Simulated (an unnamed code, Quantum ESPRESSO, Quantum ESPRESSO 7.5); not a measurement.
**Complex bands of BaTiO3, cubic perovskite type, lattice constant set to 3.969 Å**

Aim: how fast states decay in the gap of BaTiO3, cubic perovskite type, lattice constant set to 3.969 Å.

Calculated with Quantum ESPRESSO 7.5; plane-wave DFT, LDA, PseudoDojo norm-conserving pseudopotentials (cross-check by the unnamed code with PAW datasets).

Most raw output is cut from this account.

## Step 1: The starting structure

It takes space group Pm-3m (No. 221, cubic). Conventional cell: a = 3.969 Å, b = 3.969 Å, c = 3.969 Å, α = 90.00°, β = 90.00°, γ = 90.00°. Ba has 12 O at 2.81 Å nearest. O has 2 Ti at 1.98 Å and 4 Ba at 2.81 Å nearest. Ti has 6 O at 1.98 Å nearest. Farther neighbours and most contacts between anions are not listed.

## Step 2: Self-consistent run

pwcond needs a cell whose third axis lies along the current and stands perpendicular to the other two.

File scf.in:

```
&control
  prefix = 'scf'
  outdir = './out'
  pseudo_dir = './pseudo'
  calculation = 'scf'
  tprnfor = .true.
/
&system
  ibrav = 0
  nat = 5
  ntyp = 3
  ecutwfc = 76
  ecutrho = 304
  occupations = 'fixed'
  nbnd = 24
/
&electrons
  conv_thr = 1e-09
  mixing_beta = 0.6
  electron_maxstep = 120
/
ATOMIC_SPECIES
  Ba  137.3270  Ba.dojo-sr-lda-0.4.1-standard.upf
  O   15.9990  O.dojo-sr-lda-0.4.1-standard.upf
  Ti  47.8670  Ti.dojo-sr-lda-0.4.1-standard.upf
CELL_PARAMETERS angstrom
  3.96900000000000 0.00000000000000 0.00000000000000
  0.00000000000000 3.96900000000000 0.00000000000000
  0.00000000000000 0.00000000000000 3.96900000000000
ATOMIC_POSITIONS crystal
  Ba  0.000000000000 0.000000000000 0.000000000000
  O   0.500000000000 0.500000000000 0.000000000000
  Ti  0.500000000000 0.500000000000 0.500000000000
  O   0.500000000000 0.000000000000 0.500000000000
  O   0.000000000000 0.500000000000 0.500000000000
K_POINTS automatic
  6 6 6 0 0 0
```

Command:

```
$ OMP_NUM_THREADS=1 mpirun -n 2 pw.x -nk 2 -in scf.in > scf.out
```

It took 11 s on 2 MPI ranks of AMD EPYC 9R45, shared host; peak memory 0.2 GiB; 22 s of CPU time.

Numbers from this step:

| Property | Result |
| --- | --- |
| free energy | -3738.7875 eV |
| valence top, on the run's zero | 10.39 eV |
| conduction bottom, on the run's zero | 12.15 eV |
| gap by band count | 1.767 eV |

The program's own clock; routines nest. Time by routine:

```
     routine  wall time (s)  calls
       PWSCF          10.44      1
   electrons           9.66      1
     c_bands           8.38     14
     cegterg           7.36    140
       h_psi           6.22    666
        fftw           5.47  20532
    vloc_psi           5.04    666
    sum_band           1.19     14
      calbec           0.65    706
    init_run           0.63      1
h_psi:calbec            0.6    666
  add_vuspsi           0.55    666
     wfcinit           0.36      1
   init_us_2           0.32    300
```

The run needed 14 iterations to bring the estimated error under 1e-09 Ry.

## Step 3: Complex band structure

ikind = 0 solves one period of the crystal for all kz, real and complex, at each energy and k across. ewind and epsproj trim the two-dimensional plane-wave basis; nz1 sets the subslabs.

File cbs.in:

```
&inputcond
  outdir = './out'
  prefixl = 'scf'
  band_file = 'cbs'
  ikind = 0
  ewind = 4.0
  epsproj = 1e-05
  nz1 = 7
  energy0 = 4.93
  denergy = -0.17
/
4
  0.00000000 0.00000000 1.00000000
  0.50000000 0.00000000 1.00000000
  0.50000000 0.50000000 1.00000000
  0.25000000 0.00000000 1.00000000
42
```

Command:

```
$ OMP_NUM_THREADS=1 mpirun -n 2 pwcond.x -in cbs.in > cbs.out
```

Elapsed: 2.3 min, on 2 MPI ranks; peak memory 0.16 GiB; 4.7 min of CPU time.

This step gave:

```
peak of the smallest κ at the zone centre : 0.232 Å⁻¹
energy of the peak at the zone centre     : 0.85 eV
peak of the smallest κ at (1/2, 0)        : 0.279 Å⁻¹
peak of the smallest κ at (1/2, 1/2)      : 0.34 Å⁻¹
peak of the smallest κ at (1/4, 0)        : 0.261 Å⁻¹
```

K across = (0, 0) in the cell's reciprocal vectors; values within 0.0025 1/Å of each other count once, columns are sorted by size at each energy, a dash where no further value was kept. Im kz of the slowest decaying states against energy, zero at the highest filled level of the SCF mesh:

```csv
energy (eV),decay 1 (Å⁻¹),decay 2 (Å⁻¹),decay 3 (Å⁻¹)
-2.04,0.102,0.106,0.175
-1.87,0.226,0.865,0.872
-1.53,0.297,0.849,0.941
-1.36,0.325,0.699,0.84
-1.02,0.105,0.167,0.369
-0.85,0.185,0.246,0.376
-0.68,0.218,0.23,0.297
-0.34,0.29,0.363,0.433
-0.17,0.316,0.385,0.444
0.00,0.077,0.088,0.346
0.17,0.141,0.195,0.382
0.34,0.174,0.231,0.42
0.68,0.217,0.246,0.447
0.85,0.232,0.24,0.453
1.02,0.229,0.244,0.457
1.36,0.185,0.26,0.461
1.53,0.148,0.266,0.46
1.87,0.271,0.448,0.457
2.04,0.052,0.272,0.453
2.21,0.271,0.448,0.479
2.55,0.265,0.435,0.464
2.72,0.259,0.427,0.455
3.06,0.242,0.407,0.432
3.23,0.23,0.394,0.418
3.57,0.198,0.365,0.384
3.74,0.116,0.175,0.347
3.91,0.144,0.197,0.327
4.25,0.259,0.29,0.293
4.42,0.257,0.262,0.328
4.76,0.17,0.385,0.485
4.93,0.096,0.408,0.472
```

K across = (0, 0) in the cell's reciprocal vectors. Table of Re kz of states that move upwards by energy, zero at the highest filled level of the SCF mesh:

| energy (eV) | channel 1 (Å⁻¹) | channel 2 (Å⁻¹) | channel 3 (Å⁻¹) | channel 4 (Å⁻¹) |
| --- | --- | --- | --- | --- |
| -2.04 | - | - | - | - |
| -1.53 | -0.490 | -0.345 | -0.331 | -0.331 |
| -1.02 | -0.337 | - | - | - |
| -0.51 | -0.561 | -0.561 | -0.200 | - |
| 0.00 | - | - | - | - |
| 0.51 | - | - | - | - |
| 1.02 | - | - | - | - |
| 1.36 | - | - | - | - |
| 1.87 | 0.0963 | 0.0963 | - | - |
| 2.38 | 0.274 | 0.274 | - | - |
| 2.89 | 0.416 | 0.416 | - | - |
| 3.40 | 0.586 | 0.586 | - | - |
| 3.91 | - | - | - | - |
| 4.42 | 0.131 | - | - | - |
| 4.93 | 0.268 | - | - | - |

K across = (1/2, 0) in the cell's reciprocal vectors; values within 0.0025 1/Å of each other count once, columns are sorted by size at each energy, a dash where no further value was kept. The Im kz of the slowest decaying states by energy, zero at the highest filled level of the SCF mesh:

```csv
energy (eV),decay 1 (Å⁻¹),decay 2 (Å⁻¹),decay 3 (Å⁻¹)
-2.04,0.15,0.252,0.445
-1.70,0.056,0.235,0.252
-1.36,0.178,0.276,1.01
-1.02,0.366,0.965,1.23
-0.68,0.044,0.1,0.204
-0.34,0.179,0.276,0.343
0.00,0.172,0.23,0.248
0.34,0.261,0.275,0.446
0.68,0.279,0.515,0.54
1.02,0.264,0.295,0.546
1.36,0.228,0.303,0.566
1.53,0.2,0.305,0.565
1.87,0.092,0.305,0.556
2.21,0.301,0.539,0.59
2.55,0.293,0.511,0.594
2.89,0.279,0.471,0.596
3.23,0.257,0.408,0.6
3.57,0.224,0.274,0.611
3.91,0.17,0.196,0.324
4.25,0.199,0.295,0.466
4.59,0.32,0.362,0.486
4.93,0.384,0.412,0.488
```

K across = (1/2, 1/2) in the cell's reciprocal vectors; values within 0.0025 1/Å of each other count once, columns are sorted by size at each energy, a dash where no further value was kept. The Im kz of the slowest decaying states by energy, zero at the highest filled level of the SCF mesh:

```
energy (eV)  decay 1 (Å⁻¹)  decay 2 (Å⁻¹)  decay 3 (Å⁻¹)
      -2.04          0.202          0.454           1.03
      -1.87          0.257          0.473           1.04
      -1.70          0.033            0.3           0.48
      -1.53          0.119          0.336          0.477
      -1.36          0.161          0.368          0.466
      -1.02          0.217          0.409          0.422
      -0.85          0.092          0.237          0.446
      -0.68          0.254          0.469          0.605
      -0.51          0.269          0.489          0.642
      -0.34          0.281          0.509          0.668
      -0.17          0.292          0.528          0.686
       0.00          0.302          0.542          0.546
       0.17          0.171           0.31          0.563
       0.34          0.237          0.317          0.513
       0.68          0.316          0.328          0.611
       0.85          0.332          0.343          0.627
       1.02          0.335          0.366          0.642
       1.19          0.338          0.385          0.657
       1.36          0.339          0.401          0.671
       1.53           0.34          0.415          0.686
       1.70           0.34          0.427          0.672
       1.87          0.339          0.437          0.657
       2.04          0.338          0.445          0.639
       2.21          0.335          0.453          0.618
       2.55          0.328          0.464          0.565
       2.72          0.324          0.468          0.532
       2.89          0.318          0.471          0.494
       3.06          0.312          0.448          0.474
       3.23          0.304           0.39          0.476
       3.40          0.296          0.314          0.477
       3.57          0.195          0.286          0.478
       3.74          0.274           0.48          0.571
       3.91          0.262           0.48          0.805
       4.25           0.23          0.487           0.77
       4.42          0.109          0.209          0.493
       4.59          0.185          0.212          0.221
       4.76          0.155          0.271          0.389
       4.93          0.113          0.297          0.486
```

K across = (1/4, 0) in the cell's reciprocal vectors; values within 0.0025 1/Å of each other count once, columns are sorted by size at each energy, a dash where no further value was kept. Table of Im kz of the slowest decaying states by energy, zero at the highest filled level of the SCF mesh:

```
energy (eV)  decay 1 (Å⁻¹)  decay 2 (Å⁻¹)  decay 3 (Å⁻¹)
      -2.04          0.235          0.313          0.614
      -1.87          0.237          0.276          0.598
      -1.53          0.095          0.198           0.48
      -1.36          0.115          0.133          0.156
      -1.02          0.035          0.047           0.11
      -0.85          0.135          0.245          0.301
      -0.68          0.126          0.269          0.329
      -0.34          0.121          0.195          0.386
      -0.17          0.124          0.174          0.301
       0.00          0.197          0.205          0.366
       0.17          0.228          0.233          0.421
       0.34          0.245          0.252          0.437
       0.68          0.261           0.27          0.451
       0.85          0.256          0.279          0.454
       1.02          0.246          0.286          0.454
       1.36          0.207          0.296          0.447
       1.53          0.175          0.299           0.44
       1.87          0.303          0.417          0.584
       2.04          0.303            0.4          0.591
       2.21          0.303          0.379          0.597
       2.55          0.309          0.607          0.673
       2.72          0.231          0.344          0.597
       3.06          0.249          0.406          0.418
       3.23          0.243          0.419          0.581
       3.57          0.215          0.429          0.586
       3.74          0.115          0.195          0.429
       3.91          0.152          0.167          0.199
       4.25          0.034          0.268          0.297
       4.42          0.304          0.332          0.401
       4.76          0.354          0.371          0.388
       4.93          0.351          0.364          0.412
```

The program's own clock; routines nest. Time by routine:

```
     routine  wall time (s)  calls
      PWCOND          139.1      1
scatter_forw          100.2    168
      compbs          36.48    168
    compbs_2          34.32    168
       local           2.08      4
        init           0.27      1
       poten           0.06      1
```

## Step 4: Complex band structure, with nz1 = 3

A sensitivity test on the input.

cbs.w.in is the input of step 3 with these lines changed:

```diff
@@ -3,3 +3,3 @@
   prefixl = 'scf'
-  band_file = 'cbs'
+  band_file = 'cbs.w'
   ikind = 0
@@ -7,3 +7,3 @@
   epsproj = 1e-05
-  nz1 = 7
+  nz1 = 3
   energy0 = 4.93
```

Command:

```
$ OMP_NUM_THREADS=1 mpirun -n 2 pwcond.x -in cbs.w.in > cbs.w.out
```

It took 1.9 min on 2 MPI ranks; peak memory 0.16 GiB; 3.8 min of CPU time.

The changed values were drawn from a wide range, not chosen for quality; the comparison shows what they did here together.

Beside the run it was changed from:

```csv
quantity,this run,unchanged run,difference
peak of the smallest κ at the zone centre (Å⁻¹),0.232,0.232,0
"peak of the smallest κ at (1/2, 0) (Å⁻¹)",0.279,0.279,0
"peak of the smallest κ at (1/2, 1/2) (Å⁻¹)",0.34,0.34,0
wall time (s),115,140,
```

The physical values in this table stay within 0.05 %.

## Step 5: Complex bands with pwcond.x, with nenergy = 0

One more run, with a changed input.

cbs.bad.in is the input of step 3 with these lines changed:

```diff
@@ -3,3 +3,3 @@
   prefixl = 'scf'
-  band_file = 'cbs'
+  band_file = 'cbs.bad'
   ikind = 0
@@ -16,2 +16,2 @@
   0.25000000 0.00000000 1.00000000
-42
+0
```

Command:

```
$ OMP_NUM_THREADS=1 mpirun -n 2 pwcond.x -in cbs.bad.in > cbs.bad.out
```

Run time: 3 s. Hardware: 2 MPI ranks; peak memory 0.12 GiB; 5.6 s of CPU time.

The run finished, but its numbers are not taken as the system's. The fault: no energies.

(Part 1 of 2 ends here.)

[Logs are printed without paths, hosts, clocks, repeated set-up lines and the standing remarks that a program may print on its own settings, such as how far it seeks lower states.]

[Hosts, paths, dates, database ids (printed as entryN), source tags and the programs' standing remarks are cut or masked in the printed files.]

[Maps of the electrostatic potential energy from the unnamed code leave out the sawtooth potential of an applied field or a dipole correction, so their vacuum need not be flat; planar profiles and work functions include it.]
